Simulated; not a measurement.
# Current across vacuum gaps: Rh(111) / 4.75 Å vacuum / Rh(111) and others, part 2 of 2

The current across several gaps between the same faces, first Rh(111) / 4.75 Å vacuum / Rh(111).

unnamed code; plane-wave DFT, LDA, PAW files; density and current solved under bias between two reservoirs (Landauer), atoms on ideal sites; PAW set soft_1.

So far, I/V at the lowest positive bias, per cell (G₀): step 2 (the sweep at 4.75 Å) 0.108.

## (3) Gap of 6.5 Å, plane to plane

The gap changes to 6.5 Å.

The cell differs from the one that the last finished run ended in (c 67.056 → 68.806 Å).

Input file input.yaml:

```yaml
crystal:
  lattice:
    - [2.6891977995, 0.0, 0.0]
    - [-1.3445988998, 2.3289136102, 0.0]
    - [0.0, 0.0, 68.8058577926]
  atoms:
    - { symbol: Rh, position: [0.0, 0.0, 0.101735524] }
    - { symbol: Rh, position: [0.3333333333, 0.6666666667, 0.1336473536] }
    - { symbol: Rh, position: [0.6666666667, 0.3333333333, 0.1655591832] }
    - { symbol: Rh, position: [0.0, 0.0, 0.1974710128] }
    - { symbol: Rh, position: [0.3333333333, 0.6666666667, 0.2293828424] }
    - { symbol: Rh, position: [0.6666666667, 0.3333333333, 0.261294672] }
    - { symbol: Rh, position: [0.0, 0.0, 0.2932065016] }
    - { symbol: Rh, position: [0.3333333333, 0.6666666667, 0.3251183312] }
    - { symbol: Rh, position: [0.6666666667, 0.3333333333, 0.3570301608] }
    - { symbol: Rh, position: [0.0, 0.0, 0.3889419904] }
    - { symbol: Rh, position: [0.3333333333, 0.6666666667, 0.42085382] }
    - { symbol: Rh, position: [0.6666666667, 0.3333333333, 0.4527656495] }
    - { symbol: Rh, position: [0.3333333333, 0.6666666667, 0.5472343505] }
    - { symbol: Rh, position: [0.6666666667, 0.3333333333, 0.57914618] }
    - { symbol: Rh, position: [0.0, 0.0, 0.6110580096] }
    - { symbol: Rh, position: [0.3333333333, 0.6666666667, 0.6429698392] }
    - { symbol: Rh, position: [0.6666666667, 0.3333333333, 0.6748816688] }
    - { symbol: Rh, position: [0.0, 0.0, 0.7067934984] }
    - { symbol: Rh, position: [0.3333333333, 0.6666666667, 0.738705328] }
    - { symbol: Rh, position: [0.6666666667, 0.3333333333, 0.7706171576] }
    - { symbol: Rh, position: [0.0, 0.0, 0.8025289872] }
    - { symbol: Rh, position: [0.3333333333, 0.6666666667, 0.8344408168] }
    - { symbol: Rh, position: [0.6666666667, 0.3333333333, 0.8663526464] }
    - { symbol: Rh, position: [0.0, 0.0, 0.898264476] }
kpoints:
  mp_grid: { grid: [8, 8, 1] }
hamiltonian:
  xc: lda
  pseudopotentials: { kind: paw, paw: { folder: soft_1 }, xc_functional: pbe }
scf:
  occupations: { method: fermi_dirac, width: 0.1 }
  max_iter: 80
output:
  current_voltage:
    leads: [[5, 6], [17, 18]]
    bias: [0.6]
    kmesh: [18, 18]
    de: 0.036
    electrode_ends: [11, 12]
  write_potential: true
  write_density: true
  volumetric_format: npy
```

Started as:

```sh
> dft run input.yaml --threads 8 --pin off --max-ram 15360MiB --backend cpu --events-out ev --progress --plain --runs-dir out
```

Numbers of over 12 decimals in the logs are rounded to 6 here.

The program printed:

```text
[...]
Crystal: 24 atoms, lattice volume = 430.925 Å³
Basis set: ecut = 420 eV, 8563 PW (Γ)
Bands: 245, of which v1, the nominal top of the filled ones, is band 204 counted from 1 (203 counted from 0)
Symmetry: 12 space group operations
[...]
k-points: 10 of 64
[...]
k-point 9: bands = [... 200 lower, 15.7821, 15.7821, 15.8374, 15.8376, 15.9625, 15.9626, 15.9722, 15.9723, ... 37 higher]
--- Current–voltage curve ---
[...]
electrodes : end at 31.15 and 37.65 Å
  density    : 257 bands, filled at a thermal energy of 1.000e-1 eV; current at 300 K
[...]
+0.6     1.7485e-7           1.3329e-7            1.7435e-7      4.5006e-10     +0.598           6.07e-3           27.2   10
  At 0 V the conductance is 2.9866e-7 S, 4.7687e12 S/m².
[key lines of the parts left out:]
SCF converged after 12 iterations
Free energy (F): -150684.119703 eV
Fermi energy:    15.635563 eV
```

Elapsed: 2.7 min, on 8 threads of Arm Neoverse V2, shared host; peak memory 5.5 GiB.

This step gave:

* free energy: -150684.1197 eV
* energy at zero smearing: -150683.4806 eV
* Fermi energy: 15.64 eV
* conductance at 0 V: 4.77e12 S/m²
* conductance at 0 V per cell: 0.003855 G₀
* current at 0.6 V: 1.75e-7 A
* voltage drop at 0.6 V: 0.5985 V
* I/V at the lowest positive bias, per cell: 0.003761 G₀

Cell area 6.263 Å². Current through one cell, I against bias:

```csv
bias (V),"current through one cell, I (nA)"
0.000,0
0.600,175
```

I/V at 0.6 V is 0.003761 G0 per cell, against 0.1079 at 4.75 Å.

## (4) Gap of 3.25 Å, plane to plane

The electrodes are moved to 3.25 Å; the physical settings stay.

The cell differs from the one that the last finished run ended in (c 68.806 → 65.556 Å).

Input file input.yaml:

```yaml
crystal:
  lattice:
    - [2.6891977995, 0.0, 0.0]
    - [-1.3445988998, 2.3289136102, 0.0]
    - [0.0, 0.0, 65.5558577926]
  atoms:
    - { symbol: Rh, position: [0.0, 0.0, 0.1067791687] }
    - { symbol: Rh, position: [0.3333333333, 0.6666666667, 0.1402730605] }
    - { symbol: Rh, position: [0.6666666667, 0.3333333333, 0.1737669524] }
    - { symbol: Rh, position: [0.0, 0.0, 0.2072608442] }
    - { symbol: Rh, position: [0.3333333333, 0.6666666667, 0.240754736] }
    - { symbol: Rh, position: [0.6666666667, 0.3333333333, 0.2742486278] }
    - { symbol: Rh, position: [0.0, 0.0, 0.3077425196] }
    - { symbol: Rh, position: [0.3333333333, 0.6666666667, 0.3412364114] }
    - { symbol: Rh, position: [0.6666666667, 0.3333333333, 0.3747303032] }
    - { symbol: Rh, position: [0.0, 0.0, 0.4082241951] }
    - { symbol: Rh, position: [0.3333333333, 0.6666666667, 0.4417180869] }
    - { symbol: Rh, position: [0.6666666667, 0.3333333333, 0.4752119787] }
    - { symbol: Rh, position: [0.3333333333, 0.6666666667, 0.5247880213] }
    - { symbol: Rh, position: [0.6666666667, 0.3333333333, 0.5582819131] }
    - { symbol: Rh, position: [0.0, 0.0, 0.5917758049] }
    - { symbol: Rh, position: [0.3333333333, 0.6666666667, 0.6252696968] }
    - { symbol: Rh, position: [0.6666666667, 0.3333333333, 0.6587635886] }
    - { symbol: Rh, position: [0.0, 0.0, 0.6922574804] }
    - { symbol: Rh, position: [0.3333333333, 0.6666666667, 0.7257513722] }
    - { symbol: Rh, position: [0.6666666667, 0.3333333333, 0.759245264] }
    - { symbol: Rh, position: [0.0, 0.0, 0.7927391558] }
    - { symbol: Rh, position: [0.3333333333, 0.6666666667, 0.8262330476] }
    - { symbol: Rh, position: [0.6666666667, 0.3333333333, 0.8597269395] }
    - { symbol: Rh, position: [0.0, 0.0, 0.8932208313] }
kpoints:
  mp_grid: { grid: [8, 8, 1] }
hamiltonian:
  xc: lda
  pseudopotentials: { kind: paw, paw: { folder: soft_1 }, xc_functional: pbe }
scf:
  occupations: { method: fermi_dirac, width: 0.1 }
  max_iter: 80
output:
  current_voltage:
    leads: [[5, 6], [17, 18]]
    bias: [0.6]
    kmesh: [18, 18]
    de: 0.036
    electrode_ends: [11, 12]
  write_potential: true
  write_density: true
  volumetric_format: npy
```

The program printed:

```text
[...]
Crystal: 24 atoms, lattice volume = 410.570 Å³
Basis set: ecut = 420 eV, 8145 PW (Γ)
Bands: 245, of which v1, the nominal top of the filled ones, is band 204 counted from 1 (203 counted from 0)
Symmetry: 12 space group operations
[...]
k-points: 10 of 64
[...]
k-point 2: bands = [... 200 lower, 15.6718, 15.6834, 15.6897, 15.8133, 15.8266, 15.8551, 15.9441, 15.9614, ... 37 higher]
  k-point 9: bands = [... 200 lower, 16.8142, 16.8235, 16.8704, 16.8926, 16.9953, 17.0014, 17.0081, 17.0172, ... 37 higher]
--- Current–voltage curve ---
[...]
electrodes : end at 31.15 and 34.40 Å
  density    : 256 bands, filled at a thermal energy of 1.000e-1 eV; current at 300 K
[...]
At 0 V the conductance is 6.6967e-5 S, 1.0693e15 S/m².
[key lines of the parts left out:]
SCF converged after 11 iterations
Free energy (F): -150684.816138 eV
Fermi energy:    16.676982 eV
```

The job ended after 2.6 min (8 threads; peak memory 5 GiB).

Numbers from this step:

- free energy: -150684.8161 eV
- energy at zero smearing: -150684.1783 eV
- Fermi energy: 16.68 eV
- conductance at 0 V: 1.07e15 S/m²
- conductance at 0 V per cell: 0.8643 G₀
- current at 0.6 V: 3.46e-5 A
- voltage drop at 0.6 V: 0.4480 V
- I/V at the lowest positive bias, per cell: 0.7439 G₀

Cell area 6.263 Å². Current through one cell, I against bias:

```csv
bias (V),"current through one cell, I (μA)"
0.000,0
0.600,34.6
```

I/V at 0.6 V is 0.7439 G0 per cell, against 0.003761 at 6.5 Å.

By hand for the two widest gaps: β = ln(0.108/0.00376) / (6.5 − 4.75) Å = 1.92 Å⁻¹, and ħ²β²/8m = 0.9525 eV Å² × β² = 3.50 eV.

## (5) The ladder

Times are for 8 threads of Arm Neoverse V2, shared host. The series side by side:

| no. | gap (A, plane to plane) | I/V at the lowest positive bias, per cell (G₀) | current at 0.6 V (A) | time | memory (GiB) |
| --- | --- | --- | --- | --- | --- |
| 1 | 3.25 | 0.7439 | 3.46e-5 | 2.6 min | 5.0 |
| 2 | 4.75 | 0.1079 | 5.02e-6 | 2.3 min | 5.7 |
| 3 | 6.5 | 0.003761 | 1.75e-7 | 2.7 min | 5.5 |

The runs together. Table of transmission per spin at 0 V, zone mean by energy, zero at the Fermi level:

```csv
energy (eV),3.25,4.75,6.5
-0.288,0.812,0.115,0.00921
-0.252,0.802,0.113,0.0186
-0.216,0.789,0.110,0.0180
-0.180,0.787,0.111,0.0129
-0.144,0.768,0.119,0.00837
-0.108,0.802,0.139,0.00664
-0.072,0.823,0.128,0.00481
-0.036,0.848,0.112,0.00381
0.000,0.878,0.121,0.00351
0.036,0.867,0.130,0.00341
0.072,0.873,0.137,0.00349
0.108,0.877,0.121,0.00321
0.144,0.873,0.116,0.00315
0.180,0.891,0.138,0.00344
0.216,0.872,0.112,0.00314
0.252,0.847,0.110,0.00317
0.288,0.828,0.108,0.00321
```

## (6) Summary of results

```json
{
 "I/V at 0.6 V, gap 3.25 Å": "0.7439 G0 per cell",
 "I/V at 0.6 V, gap 4.75 Å": "0.1079 G0 per cell",
 "I/V at 0.6 V, gap 6.5 Å": "0.003761 G0 per cell",
 "decay constant β over all gaps": "1.63 Å⁻¹",
 "decay constant β between the two widest gaps": "1.92 Å⁻¹",
 "apparent barrier ħ²β²/8m from the widest gaps": "3.50 eV"
}
```

What this shows: Between the two widest gaps the current (at 0.6 V) falls by a factor of 6.8 per ångström (β = 1.9 Å⁻¹), an apparent barrier of 3.5 eV. The gaps are counted from plane to plane of nuclei. Over all gaps β is 1.6 Å⁻¹, lower, since the current saturates towards contact (0.74 G0 per cell at 3.25 Å). An apparent barrier under the work function is expected while the two surface potentials overlap. At 0.6 V the share of the bias that falls between the cuts in the two leads rises from 75 % at 3.25 Å to 99.7 % at 6.5 Å. On every other k-point the current at 6.5 Å differs by up to 24 % (at 0.6 V), so the mesh isn't converged.

[Logs are printed without paths, hosts, clocks, repeated set-up lines and the standing remarks that a program may print on its own settings, such as how far it seeks lower states.]

[Hosts, paths, dates, database ids (printed as entryN), source tags and the programs' standing remarks are cut or masked in the printed files.]
